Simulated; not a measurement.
# Sr on Fe(100): change of the work function, part 3 of 5

Wanted: Δφ(θ) for Sr/Fe(100), starting from the hollow site.

Plane-wave DFT, PBEsol, built-in PAW (the session's first sound run).

So far, work function, upper face (eV): step 2 (the clean slab) 3.99.

## (3) The covered slab, coverage 0.25 ML (continued)

Projected DOS per atom, spin down over height of the atomic layer and energy from the Fermi level. Layers: Fe4 Fe4 Fe4 Fe4 Fe4 Sr from below.

Values in states/eV, 22 rows by 6 columns, each cell a mean:
```
1.17 1.76 1.74 1.81 1.33 0.06
1.48 1.34 1.32 1.31 0.98 0.12
1.40 0.71 0.76 0.67 1.20 0.27
1.73 0.26 0.51 0.23 1.14 0.17
1.21 0.41 0.36 0.39 1.27 0.15
0.58 0.58 0.54 0.52 0.58 0.20
0.97 0.99 0.92 0.85 1.01 0.51
0.89 1.07 0.91 1.15 0.86 0.12
0.40 0.68 0.76 0.83 0.67 0.06
0.44 0.66 0.49 0.58 0.36 0.05
0.40 0.53 0.64 0.75 0.56 0.07
0.14 0.29 0.40 0.33 0.22 0.03
0.16 0.22 0.31 0.23 0.18 0.05
0.11 0.16 0.21 0.18 0.12 0.02
0.09 0.15 0.13 0.15 0.10 0.01
0.03 0.07 0.07 0.07 0.04 0.01
0.05 0.09 0.06 0.09 0.06 0.01
0.06 0.12 0.09 0.11 0.07 0.01
0.01 0.02 0.03 0.02 0.01 0.00
0.01 0.05 0.07 0.06 0.02 0.00
0.01 0.04 0.06 0.04 0.01 0.00
0.01 0.02 0.03 0.02 0.01 0.00
```
Columns: height of the atomic layer (Å) from 9 to 16.6 (not evenly spaced); rows upwards: energy from the Fermi level (eV) from -7.96 to 1.95.

Site moment by atom:

```
atom  site moment (μB)
 Fe1              2.96
 Fe2              2.26
 Fe3              2.33
 Fe4              2.25
 Fe5              2.57
 Fe6              2.96
 Fe7              2.29
 Fe8              2.33
 Fe9              2.14
Fe10              2.57
Fe11              2.96
Fe12              2.29
Fe13              2.33
Fe14              2.14
Fe15              2.57
Fe16              2.96
Fe17              2.31
Fe18              2.33
Fe19              2.03
Fe20              2.57
Sr21             -0.03
```

Spin density in the ca plane at fractional y = 0.250, with atoms of Fe and Sr within 0.2 Å of it.

Ten even steps from '0' (0.0 e/Å³) to '9' (4.5 e/Å³), each cell a mean:
```
00000000000000000000000000000000000000000000
00000000000000000000000000000000000000000000
00000001430000034100000000000000000000000000
00000003961000168300000000000000000000000000
00000001430000034100000000000000000000000000
00000000000000000000000000000000000000000000
00000000000000000000000000000000000000000000
00000000000000000000000000000000000000000000
00000000000000000000000000000000000000000000
00000000210000012100000000000000000000000000
00000003851000048300000000000000000000000000
00000003851000048300000000000000000000000000
00000000210000012000000000000000000000000000
00000000000000000000000000000000000000000000
00000000000000000000000000000000000000000000
```
Columns run along c (16.0 Å, from fractional 0.29 to 0.90 of the cell), rows up along a (5.7 Å). Atoms in or near the plane, at fractional coordinates: Fe at (0.40, 0.25), Fe at (0.51, 0.25), Fe at (0.40, 0.75), Fe at (0.50, 0.75), Sr at (0.63, 0.25).

Valence density in the ca plane at fractional y = 0.250, with atoms of Fe and Sr within 0.2 Å of it. It is the smooth field of the valence electrons, not physical close to the nuclei.

Ten steps, logarithmic in the rise over the least value, from '0' (0 e/Å³) to '9' (27 e/Å³), each cell a mean:
```
00001111111111111111100000000000000000000000
00001113432111234211000000000000000000000000
00000126874111478621000000000000000000000000
00000137995212699731000000000000000000000000
00000126874111478621000000000000000000000000
00001113432111234211000000000000000000000000
00001111111111111111100000000000000000000000
00001111111111111111100000000000000000000000
00001112221111122211100122210000000000000000
00001124653111256521101244431000000000000000
00000137985111489731101354542000000000000000
00000137985111489731101354542000000000000000
00001124653111256521101244431000000000000000
00001111221111122111100122210000000000000000
00001111111111111111100000000000000000000000
```
Columns run along c (16.0 Å, from fractional 0.29 to 0.90 of the cell), rows up along a (5.7 Å). Atoms in or near the plane, at fractional coordinates: Fe at (0.40, 0.25), Fe at (0.51, 0.25), Fe at (0.40, 0.75), Fe at (0.50, 0.75), Sr at (0.63, 0.25).

Electrostatic potential energy in the ca plane at fractional y = 0.250, with atoms of Fe and Sr within 0.2 Å of it. With pseudopotentials it is smooth inside the atoms' cores, unlike the true potential.

Values in eV, 8 rows by 16 columns, each cell a mean:
```
  6   5   0  -4   4  -4  -1   6   6   4   5   5   6   6   6   6
  7   6 -23 -38   1 -36 -25   6   7   7   6   6   6   6   6   6
  7   6 -17 -31   2 -29 -19   6   7   6   6   6   6   6   6   6
  6   4   3   2   4   2   3   6   5   3   4   5   6   6   6   6
  6   5   0  -4   4  -2  -1   5  -3 -14   0   4   5   6   6   6
  7   6 -23 -39   2 -33 -30   4 -26 -50  -7   4   5   6   6   6
  7   6 -17 -31   3 -25 -23   4 -21 -44  -5   4   5   6   6   6
  6   4   3   1   4   2   3   5   0  -5   2   5   6   6   6   6
```
Columns run along c (16.0 Å, from fractional 0.29 to 0.90 of the cell; values clipped at the 3rd and 97th percentile), rows up along a (5.7 Å). Atoms in or near the plane, at fractional coordinates: Fe at (0.40, 0.25), Fe at (0.51, 0.25), Fe at (0.40, 0.75), Fe at (0.50, 0.75), Sr at (0.63, 0.25).

The relaxation took 6 steps and lowered the energy by 0.37 eV; the largest force on the free atoms ends at 0.0085 eV/Å.

By hand: a sheet of dipoles makes a step −p/(ε₀A) in the electron's potential. With e/ε₀ = 180.95 V·Å, p = 0.3319 e·Å and A = 32.95 Å², that is −180.95 × (0.3319) / 32.95 = -1.823 eV, and the two vacuum levels of the run differ by -1.823 eV.

The covered face has 2.09 eV, -1.89 eV against the clean one; the bare back face has moved by -0.00 eV, a measure of how thin the slab is.

## (4) Adsorbate added, coverage 0.5 ML

System of this step: Sr/Fe(100). The cell holds 22 atoms: 20 Fe and 2 Sr. Its edges and angles: a = 5.740 Å, b = 5.740 Å, c = 26.237 Å, α = 90.0°, β = 90.0°, γ = 90.0°. Vacuum lies along c.

Another coverage, to see how the dipoles act on each other as their distance changes.

input.yaml

```yaml
crystal:
  lattice:
    - [5.74, 0.0, 0.0]
    - [0.0, 5.74, 0.0]
    - [0.0, 0.0, 26.2367538209]
  atoms:
    - { symbol: Fe, position: [0.0, 0.0, 0.3430302415], spin: 2.97 }
    - { symbol: Fe, position: [0.25, 0.25, 0.3977245078], spin: 2.3 }
    - { symbol: Fe, position: [0.0, 0.0, 0.4492302017], spin: 2.38 }
    - { symbol: Fe, position: [0.25, 0.25, 0.5023518754], spin: 2.18 }
    - { symbol: Fe, position: [0.0, 0.0, 0.551409377], spin: 2.86 }
    - { symbol: Fe, position: [0.0, 0.5, 0.3430302415], spin: 2.97 }
    - { symbol: Fe, position: [0.25, 0.75, 0.3977245078], spin: 2.3 }
    - { symbol: Fe, position: [0.0, 0.5, 0.4492302017], spin: 2.38 }
    - { symbol: Fe, position: [0.25, 0.75, 0.5023518754], spin: 2.18 }
    - { symbol: Fe, position: [0.0, 0.5, 0.551409377], spin: 2.86 }
    - { symbol: Fe, position: [0.5, 0.0, 0.3430302415], spin: 2.97 }
    - { symbol: Fe, position: [0.75, 0.25, 0.3977245078], spin: 2.3 }
    - { symbol: Fe, position: [0.5, 0.0, 0.4492302017], spin: 2.38 }
    - { symbol: Fe, position: [0.75, 0.25, 0.5023518754], spin: 2.18 }
    - { symbol: Fe, position: [0.5, 0.0, 0.551409377], spin: 2.86 }
    - { symbol: Fe, position: [0.5, 0.5, 0.3430302415], spin: 2.97 }
    - { symbol: Fe, position: [0.75, 0.75, 0.3977245078], spin: 2.3 }
    - { symbol: Fe, position: [0.5, 0.5, 0.4492302017], spin: 2.38 }
    - { symbol: Fe, position: [0.75, 0.75, 0.5023518754], spin: 2.18 }
    - { symbol: Fe, position: [0.5, 0.5, 0.551409377], spin: 2.86 }
    - { symbol: Sr, position: [0.25, 0.25, 0.6569697585] }
    - { symbol: Sr, position: [0.75, 0.75, 0.6569697585] }
magnetization:
  spin_polarized: true
kpoints:
  mp_grid: { grid: [5, 5, 1] }
hamiltonian:
  xc: pbesol
scf:
  occupations: { method: fermi_dirac, width: 0.1 }
  convergence: { dr2_threshold: 1.0e-08 }
efield:
  axis: 3
  dipole_correction: true
  ramp_position: 0.97
  ramp_width: 0.06
relax:
  f_tol: 0.02
  max_steps: 60
  constraints: [{ sites: [0, 1, 5, 6, 10, 11, 15, 16] }]
output:
  bader: true
  dos: { projected: true, e_range: [-8, 4] }
  write_potential: true
  write_density: true
  volumetric_format: npy
```

Command:

```sh
dft run input.yaml --threads 4 --pin off --max-ram 12288MiB --backend cpu --events-out ev --progress --plain --runs-dir out
```

Numbers of over 12 decimals in the logs are rounded to 6 here.

The program printed:

```text
[...]
Crystal: 22 atoms, lattice volume = 864.438 Å³
Basis set: ecut = 420 eV, 16947 PW (Γ), exchange–correlation on 80×80×360 points (8 copies of the dense FFT grid, shifted against one another)
Bands: 235, of which v1, the nominal top of the filled ones, is band 170 counted from 1 (169 counted from 0)
Symmetry: 16 space group operations
k-points: 6 of 25
[...]
Starting moments: Σ|m| = 50.76 μB on 20 of 22 sites
[...]
SCF iter   1: F=—  HF=-95952.771314 eV  |F-HF|=—  |Δ(HF+E_count)|=         —  Δρ=3.75e-2 (↑1.45e-2 ↓3.75e-2)  dr2=1.33e2  dr2_m=2.39e0  M=49.614 μB ∫|m|=50.106 μB  β_m=1.00  ethr=3.10e-3  p=-0.000 e·Å  D=-1.21e-6 V/Å  ΔV_dip=0.00 eV  dr2_dipole=1.55e1  V_vac-E_F(+/−)=7.15/7.15 eV  ⟨swp⟩=11.2  Hψ=16083  notcnv=0  defer=155
[...]
SCF iter  19: F=-95950.304546 eV  HF=-95950.304546 eV  |F-HF|=4.80e-10  |Δ(HF+E_count)|=  7.71e-10  Δρ=2.77e-7 (↑1.34e-7 ↓2.77e-7)  dr2=1.17e-9  dr2_m=1.55e-10  M=50.531 μB ∫|m|=52.361 μB  ethr=1.00e-12  p=0.186 e·Å  D=3.88e-2 V/Å  ΔV_dip=-1.02 eV  dr2_dipole=4.34e-11  V_vac-E_F(+/−)=2.89/3.91 eV  ⟨swp⟩=16.5  Hψ=21681  notcnv=0
SCF 1 converged in 19 iterations: F = -95950.304546 eV  dr2 = 1.17e-9
[...]
relax step   1: F+E_penalty+E_count = -95950.30454575 eV  Δ(F+E_penalty+E_count) = +0.000e0 eV  max|allowed force component| = 6.474e-1 eV/Å  Δτ_max = 0.0000 Å  (19 SCF iters, accepted)
[...]
SCF iter  14: F=-95950.492487 eV  HF=-95950.492487 eV  |F-HF|=8.29e-10  |Δ(HF+E_count)|=   1.25e-8  Δρ=4.14e-7 (↑3.32e-7 ↓4.14e-7)  dr2=3.74e-9  dr2_m=3.20e-10  M=50.198 μB ∫|m|=52.033 μB  ethr=1.00e-12  p=0.193 e·Å  D=4.03e-2 V/Å  ΔV_dip=-1.06 eV  dr2_dipole=1.92e-10  V_vac-E_F(+/−)=2.86/3.92 eV  ⟨swp⟩=12.6  Hψ=19057  notcnv=0
SCF 2 converged in 14 iterations: F = -95950.492487 eV  dr2 = 3.74e-9
relax step   2: F+E_penalty+E_count = -95950.49248720 eV  Δ(F+E_penalty+E_count) = -1.879e-1 eV  max|allowed force component| = 4.771e-1 eV/Å  Δτ_max = 0.1692 Å  (14 SCF iters, accepted)
SCF iter   1: F=—  HF=-95950.646842 eV  |F-HF|=—  |Δ(HF+E_count)|=         —  Δρ=4.45e-3 (↑2.94e-3 ↓4.45e-3)  dr2=5.79e-1  dr2_m=9.32e-2  M=49.595 μB ∫|m|=51.531 μB  β_m=1.00  ethr=1.04e-3  p=0.193 e·Å  D=4.03e-2 V/Å  ΔV_dip=-1.06 eV  dr2_dipole=9.88e-3  V_vac-E_F(+/−)=2.89/3.95 eV  ⟨swp⟩=8.7  Hψ=9059  notcnv=0  defer=200
[...]
SCF iter  15: F=-95950.625954 eV  HF=-95950.625954 eV  |F-HF|=7.57e-10  |Δ(HF+E_count)|=   2.26e-9  Δρ=3.08e-7 (↑1.38e-7 ↓3.08e-7)  dr2=2.21e-9  dr2_m=1.11e-10  M=49.726 μB ∫|m|=51.594 μB  ethr=1.00e-12  p=0.202 e·Å  D=4.24e-2 V/Å  ΔV_dip=-1.11 eV  dr2_dipole=2.66e-11  V_vac-E_F(+/−)=2.81/3.92 eV  ⟨swp⟩=12.5  Hψ=18285  notcnv=0
SCF 3 converged in 15 iterations: F = -95950.625954 eV  dr2 = 2.21e-9
[...]
relax step   3: F+E_penalty+E_count = -95950.62595391 eV  Δ(F+E_penalty+E_count) = -1.335e-1 eV  max|allowed force component| = 1.408e-1 eV/Å  Δτ_max = 0.1970 Å  (15 SCF iters, accepted)
[...]
relax step   4: F+E_penalty+E_count = -95950.64473206 eV  Δ(F+E_penalty+E_count) = -1.878e-2 eV  max|allowed force component| = 8.752e-2 eV/Å  Δτ_max = 0.1156 Å  (13 SCF iters, accepted)
[...]
relax step   5: F+E_penalty+E_count = -95950.64482337 eV  Δ(F+E_penalty+E_count) = -9.131e-5 eV  max|allowed force component| = 9.115e-2 eV/Å  Δτ_max = 0.0243 Å  (13 SCF iters, accepted)
SCF iter   1: F=—  HF=-95950.648059 eV  |F-HF|=—  |Δ(HF+E_count)|=         —  Δρ=8.20e-4 (↑8.20e-4 ↓6.56e-4)  dr2=4.23e-3  dr2_m=3.62e-3  M=49.055 μB ∫|m|=50.883 μB  β_m=1.00  ethr=2.25e-5  p=0.204 e·Å  D=4.28e-2 V/Å  ΔV_dip=-1.12 eV  dr2_dipole=7.25e-4  V_vac-E_F(+/−)=2.81/3.93 eV  ⟨swp⟩=2.0  Hψ=4879  notcnv=0  defer=214
[...]
SCF iter  12: F=-95950.647387 eV  HF=-95950.647387 eV  |F-HF|=1.16e-9  |Δ(HF+E_count)|=   1.32e-9  Δρ=2.59e-7 (↑1.06e-7 ↓2.59e-7)  dr2=1.48e-9  dr2_m=1.11e-10  M=49.081 μB ∫|m|=50.914 μB  ethr=1.00e-12  p=0.205 e·Å  D=4.30e-2 V/Å  ΔV_dip=-1.13 eV  dr2_dipole=7.67e-12  V_vac-E_F(+/−)=2.80/3.93 eV  ⟨swp⟩=10.8  Hψ=17788  notcnv=0
SCF 6 converged in 12 iterations: F = -95950.647387 eV  dr2 = 1.48e-9
relax step   6: F+E_penalty+E_count = -95950.64738711 eV  Δ(F+E_penalty+E_count) = -2.564e-3 eV  max|allowed force component| = 6.673e-3 eV/Å  Δτ_max = 0.0095 Å  (12 SCF iters, accepted)
[...]
SCF converged after 12 iterations
Magnetization: 49.0805 μB (194.5403 up, 145.4597 down)
Absolute magnetization: 50.9130 μB (∫|ρ↑−ρ↓|, with the PAW one-centre terms)
[...]
Per-site moments (μB) at R_I (Å): [(2.967636, 1.025266), (2.298902, 1.005287), (2.332049, 1.005287), (2.076526, 0.979423), (2.384968, 0.979423), (2.967636, 1.025266), (2.309098, 1.005287), (2.332049, 1.005287), (2.065576, 0.982512), (2.384968, 0.979423), (2.967636, 1.025266), (2.309098, 1.005287), (2.332049, 1.005287), (2.065576, 0.982512), (2.384968, 0.979423), (2.967636, 1.025266), (2.298902, 1.005287), (2.332049, 1.005287), (2.076526, 0.979423), (2.384968, 0.979423), (-0.0055323, 1.276444), (-0.0055323, 1.276444)]
Free energy (F): -95950.647387 eV
[...]
Internal energy: -95949.728771 eV  (E = F + TS)
E sigma→0 (E₀):  -95950.188079 eV
Entropy (-TS):   -0.918616 eV (-41.755 meV/atom)
Fermi energy:    3.505899 eV
Dipole field:    D = 0.042998 V/Å  (p = 0.205411 e·Å, saw-weighted, corrected)
Work function:   Φ+ = 2.7999 eV   Φ− = 3.9280 eV
[...]
--- Forces (eV/Å), atoms counted from 1 ---
  atom   1  Fe    -0.00000000    -0.00000000     0.73260375
  atom   2  Fe    -0.00000000    -0.00000000    -0.73088583
  atom   3  Fe    -0.00000000     0.00000000    -0.00122507
  atom   4  Fe    -0.00000000     0.00000000     0.00667292
  atom   5  Fe     0.00000000    -0.00000000     0.00314994
  atom   6  Fe    -0.00000000     0.00000000     0.73260375
  atom   7  Fe     0.00000000     0.00000000    -0.74512326
  atom   8  Fe     0.00000000     0.00000000    -0.00122507
  atom   9  Fe     0.00000000    -0.00000000     0.00192037
  atom  10  Fe     0.00000000     0.00000000     0.00314994
  atom  11  Fe    -0.00000000     0.00000000     0.73260375
  atom  12  Fe     0.00000000    -0.00000000    -0.74512326
  atom  13  Fe    -0.00000000     0.00000000    -0.00122507
  atom  14  Fe     0.00000000    -0.00000000     0.00192037
  atom  15  Fe     0.00000000     0.00000000     0.00314994
  atom  16  Fe    -0.00000000    -0.00000000     0.73260375
  atom  17  Fe    -0.00000000    -0.00000000    -0.73088583
  atom  18  Fe    -0.00000000    -0.00000000    -0.00122507
  atom  19  Fe     0.00000000     0.00000000     0.00667292
  atom  20  Fe     0.00000000    -0.00000000     0.00314994
  atom  21  Sr    -0.00000000    -0.00000000    -0.00165066
  atom  22  Sr    -0.00000000     0.00000000    -0.00165066
  max |Σ_I F_I| component: 1.84e-5 eV/Å
--- Band table (eV; the first three rows and the last of 12) ---
  k-point 0 ↑: bands = [... 166 lower, 2.3249, 2.3751, 2.4471, 2.4613, 2.4613, 2.4653, 2.4658, 2.5545, ... 61 higher]
  k-point 1 ↑: bands = [... 166 lower, 2.3334, 2.3482, 2.3651, 2.4071, 2.4413, 2.4518, 2.4520, 2.4594, ... 61 higher]
  k-point 2 ↑: bands = [... 166 lower, 2.2744, 2.2776, 2.2884, 2.2962, 2.3008, 2.3535, 2.4427, 2.4434, ... 61 higher]
  k-point 5 ↓: bands = [... 166 lower, 4.7220, 4.7246, 4.7478, 4.7787, 4.8162, 4.8307, 4.8594, 4.8740, ... 61 higher]
--- Relaxed structure (6 steps of the walk, 6 accepted, 0 SCFs on fresh bases) ---
  F+E_penalty+E_count = -95950.64738711 eV   max|allowed force component| = 6.673e-3 eV/Å
  atoms:
    - { symbol: Fe, position: [0.0, 0.0, 0.3430302415] }
    - { symbol: Fe, position: [0.25, 0.25, 0.397725] }
    - { symbol: Fe, position: [0, 0, 0.449155] }
    - { symbol: Fe, position: [0.25, 0.25, 0.502591] }
    - { symbol: Fe, position: [0, 0, 0.549568] }
    - { symbol: Fe, position: [0.0, 0.5, 0.3430302415] }
    - { symbol: Fe, position: [0.25, 0.75, 0.397725] }
    - { symbol: Fe, position: [0, 0.5, 0.449155] }
    - { symbol: Fe, position: [0.25, 0.75, 0.502044] }
    - { symbol: Fe, position: [0, 0.5, 0.549568] }
    - { symbol: Fe, position: [0.5, 0.0, 0.3430302415] }
    - { symbol: Fe, position: [0.75, 0.25, 0.397725] }
    - { symbol: Fe, position: [0.5, 0.0, 0.449155] }
    - { symbol: Fe, position: [0.75, 0.25, 0.502044] }
    - { symbol: Fe, position: [0.5, 0, 0.549568] }
    - { symbol: Fe, position: [0.5, 0.5, 0.3430302415] }
    - { symbol: Fe, position: [0.75, 0.75, 0.397725] }
    - { symbol: Fe, position: [0.5, 0.5, 0.449155] }
    - { symbol: Fe, position: [0.75, 0.75, 0.502591] }
    - { symbol: Fe, position: [0.5, 0.5, 0.549568] }
    - { symbol: Sr, position: [0.25, 0.25, 0.638604] }
    - { symbol: Sr, position: [0.75, 0.75, 0.638604] }
--- Bader charges: 22 sites ---
  site symbol  charge [e]  shift [e]    m [muB]
     0     Fe      0.0628     0.0001     3.1225
     1     Fe     -0.0715     0.0000     2.2615
     2     Fe      0.0283     0.0002     2.3150
     3     Fe     -0.0694     0.0001     2.0575
     4     Fe     -0.3144     0.0000     2.4832
     5     Fe      0.0628     0.0001     3.1225
     6     Fe     -0.0697     0.0000     2.2712
     7     Fe      0.0283     0.0002     2.3150
     8     Fe     -0.0507     0.0001     2.0536
     9     Fe     -0.3144     0.0000     2.4832
    10     Fe      0.0628     0.0001     3.1225
    11     Fe     -0.0697     0.0000     2.2712
    12     Fe      0.0283     0.0002     2.3150
    13     Fe     -0.0507     0.0001     2.0536
    14     Fe     -0.3144     0.0000     2.4832
    15     Fe      0.0628     0.0001     3.1225
    16     Fe     -0.0715     0.0000     2.2615
    17     Fe      0.0283     0.0002     2.3150
    18     Fe     -0.0694     0.0001     2.0575
    19     Fe     -0.3144     0.0000     2.4832
    20     Sr      0.7079     0.0000     0.0551
    21     Sr      0.7079     0.0000     0.0551
  estimated error of the sums over rays = 7.5e-4 e
```

It took 18 min on 4 threads of Arm Neoverse V1, shared host; peak memory 5.1 GiB.

The steps of the relaxation:

```
step  energy less that of the first step (eV)  largest force component (eV/Å)
   1                                   0.0000                          0.6474
   2                                  -0.1879                          0.4771
   3                                  -0.3214                          0.1408
   4                                  -0.3402                          0.0875
   5                                  -0.3403                          0.0911
   6                                  -0.3428                          0.0067
```

The run keeps the 16 symmetry operations that it works with, so distortions that break them were not tested.

The atoms that moved most (Å):

| atom | dx | dy | dz | length |
| --- | --- | --- | --- | --- |
| Sr21 | 0.000 | 0.000 | -0.482 | 0.482 |
| Sr22 | 0.000 | 0.000 | -0.482 | 0.482 |
| Fe5 | 0.000 | 0.000 | -0.048 | 0.048 |
| Fe10 | 0.000 | 0.000 | -0.048 | 0.048 |
| Fe15 | 0.000 | 0.000 | -0.048 | 0.048 |
| Fe20 | 0.000 | 0.000 | -0.048 | 0.048 |
| Fe9 | 0.000 | 0.000 | -0.008 | 0.008 |
| Fe14 | 0.000 | 0.000 | -0.008 | 0.008 |

The relaxed structure:

```cif
data_structure
_symmetry_space_group_name_H-M 'P 1'
_symmetry_Int_Tables_number 1
_cell_length_a 5.7400
_cell_length_b 5.7400
_cell_length_c 26.2368
_cell_angle_alpha 90.000
_cell_angle_beta 90.000
_cell_angle_gamma 90.000
_cell_volume 864.44
loop_
_atom_site_label
_atom_site_type_symbol
_atom_site_fract_x
_atom_site_fract_y
_atom_site_fract_z
_atom_site_occupancy
Fe1 Fe 0.00000 0.00000 0.34303 1
Fe2 Fe 0.25000 0.25000 0.39772 1
Fe3 Fe 0.00000 0.00000 0.44916 1
Fe4 Fe 0.25000 0.25000 0.50259 1
Fe5 Fe 0.00000 0.00000 0.54957 1
Fe6 Fe 0.00000 0.50000 0.34303 1
Fe7 Fe 0.25000 0.75000 0.39772 1
Fe8 Fe 0.00000 0.50000 0.44916 1
Fe9 Fe 0.25000 0.75000 0.50204 1
Fe10 Fe 0.00000 0.50000 0.54957 1
Fe11 Fe 0.50000 0.00000 0.34303 1
Fe12 Fe 0.75000 0.25000 0.39772 1
Fe13 Fe 0.50000 0.00000 0.44916 1
Fe14 Fe 0.75000 0.25000 0.50204 1
Fe15 Fe 0.50000 0.00000 0.54957 1
Fe16 Fe 0.50000 0.50000 0.34303 1
Fe17 Fe 0.75000 0.75000 0.39772 1
Fe18 Fe 0.50000 0.50000 0.44916 1
Fe19 Fe 0.75000 0.75000 0.50259 1
Fe20 Fe 0.50000 0.50000 0.54957 1
Sr21 Sr 0.25000 0.25000 0.63860 1
Sr22 Sr 0.75000 0.75000 0.63860 1
```

Numbers from this step:

| Property | Result |
| --- | --- |
| energy at zero smearing | -95950.1881 eV |
| total moment | 49.08 μB |
| work function, upper face | 2.800 eV |
| work function, lower face | 3.928 eV |
| dipole along the normal | 0.2054 e·Å |
| step between the vacuum levels | -1.128 eV |

Running mean over 1.435 Å of the planar mean; the ramp of the sawtooth is left out. Electron's electrostatic potential energy less the Fermi level against z:

```csv
z (Å),electron's electrostatic potential energy less the Fermi level (eV)
3.5,3.93
4.0,3.93
4.5,3.93
5.0,3.92
5.5,3.92
6.0,3.89
6.5,3.80
7.0,3.51
7.5,2.52
8.0,-0.785
8.5,-5.78
9.0,-8.96
9.5,-9.53
10.0,-9.59
10.5,-9.90
11.0,-10.3
11.5,-10.2
12.0,-9.91
12.5,-9.99
13.0,-10.2
13.5,-11.2
14.0,-11.2
14.5,-9.17
15.0,-5.30
15.5,-2.17
16.0,-4.22
16.5,-8.37
17.0,-8.75
17.5,-4.88
18.0,-0.594
18.5,1.29
19.0,2.09
19.5,2.48
20.0,2.66
20.5,2.74
21.0,2.78
21.5,2.79
22.0,2.80
22.5,2.80
23.0,2.80
```

[end of part 3 of 5]

[Logs are printed without paths, hosts, clocks, repeated set-up lines and the standing remarks that a program may print on its own settings, such as how far it seeks lower states.]

[Hosts, paths, dates, database ids (printed as entryN), source tags and the programs' standing remarks are cut or masked in the printed files.]

[Maps of the electrostatic potential energy from the program leave out the sawtooth potential of an applied field or a dipole correction, so their vacuum need not be flat; planar profiles and work functions include it.]
